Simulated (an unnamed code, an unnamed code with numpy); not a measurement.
## AlGaN2 ([0001] superlattice of 2 + 2 bilayers, cell built by hand): Seebeck coefficient, 600 K against p-type doping, fitted and tested on a withheld row

The structure was built from a prototype and need not be the compound's stable phase.

System: AlGaN2 ([0001] superlattice of 2 + 2 bilayers, cell built by hand), 2 Ga, 2 Al and 4 N in the cell, space group P3m1. Cell as run: a = 3.144, b = 3.144, c = 10.177 Å, angles 90.0, 90.0, 120.0°, 8 atoms.

Method: DFT r2SCAN, scalar-relativistic, plane waves, PAW; PAW set soft_1 (unnamed code). Settings shared by all rows: cutoff 600 eV. Semilocal functionals usually give gaps that are too small, and light masses that are too light along with them. Spin–orbit coupling is left out, which can shift and split bands of the heavier elements. The cell was built by hand with ideal stacking and relaxed free-standing, without a substrate.

Boltzmann transport in rigid bands with a constant relaxation time, without phonon drag. Mean of the diagonal.

Results; the value marked ? is withheld:

```csv
p-type doping (cm⁻³),"Seebeck coefficient, 600 K (μV/K)"
1.000e17,922.1
1.000e18,723.7
3.000e18,?
1.000e19,525.7
3.000e19,431.9
1.000e20,331.1
3.000e20,243.9
1.000e21,154.1
```

Q: Choose a law, fit it, and give the withheld Seebeck coefficient, 600 K (p-type doping = 3.000e18 cm⁻³).

**Law.** For a non-degenerate semiconductor the Seebeck coefficient moves by (k/e) ln 10 = 198 μV/K for each decade of carriers, a straight line in log10 n. Only rows with |S| over 200 μV/K (a picked bound, near the onset of degeneracy) and past any maximum of |S| are used. In symbols, S = c0 + c1 log10 n, with Seebeck coefficient, 600 K in μV/K.

**Fit.** Least squares on 6 rows: the means are 18.9923 for log10 n and 529.733 for the value; the sums about the means are Sxx = 8.40871 and Sxy = -1646.18. So c1 = Sxy/Sxx = -195.77 and c0 = 529.733 − c1 × 18.9923 = 4247.87.

```
p-type doping (cm⁻³)  log10 n  computed     fit  computed − fit
            1.000e17       17     922.1  919.78            2.32
            1.000e18       18     723.7  724.01           -0.31
            1.000e19       19     525.7  528.24           -2.54
            3.000e19   19.477     431.9  434.86           -2.96
            1.000e20       20     331.1  332.47           -1.37
            3.000e20   20.477     243.9  239.09            4.81
```

The slope is -196 μV/K a decade, 99 % of the non-degenerate 198.

**Prediction.** At p-type doping = 3.000e18 cm⁻³, log10 n = 18.477, so the law predicts 630.63 μV/K. The computed value is 629.1 μV/K, 1.53 below the prediction (0.2 % of it). The row lies between fitted rows, so this is an interpolation. The miss is smaller than the rms residual of the fit, 2.76.

Wall times in the study that this comes from, which may hold more runs than are used here (unnamed code, r2SCAN, AlGaN2, 8 atoms, cutoff 600 eV), all on 4 threads of Arm Neoverse V1, shared host:

| run | k-mesh | dense mesh | runs | wall time |
| --- | --- | --- | --- | --- |
| SCF | 6×6×2 | – | 1 | 5.4 s |
| cell relaxation | 9×9×2 | – | 3 | 21 to 41 s each |
| SCF, dense-mesh levels and bands, from a saved state | 9×9×2 | 18×18×4 | 1 | 34 s |
| SCF and states at listed k-points, from a saved state | 9×9×2 | – | 1 | 23 s |

Each time is that of one step. Some steps read the files of earlier runs, which need not all be listed here.

[Launcher and loader lines and one remark on files are left out of these logs.]

[Logs are printed without paths, hosts, clocks, repeated set-up lines and the standing remarks that a program may print on its own settings, such as how far it seeks lower states.]

[Hosts, paths, dates, database ids (printed as entryN), source tags and the programs' standing remarks are cut or masked in the printed files.]
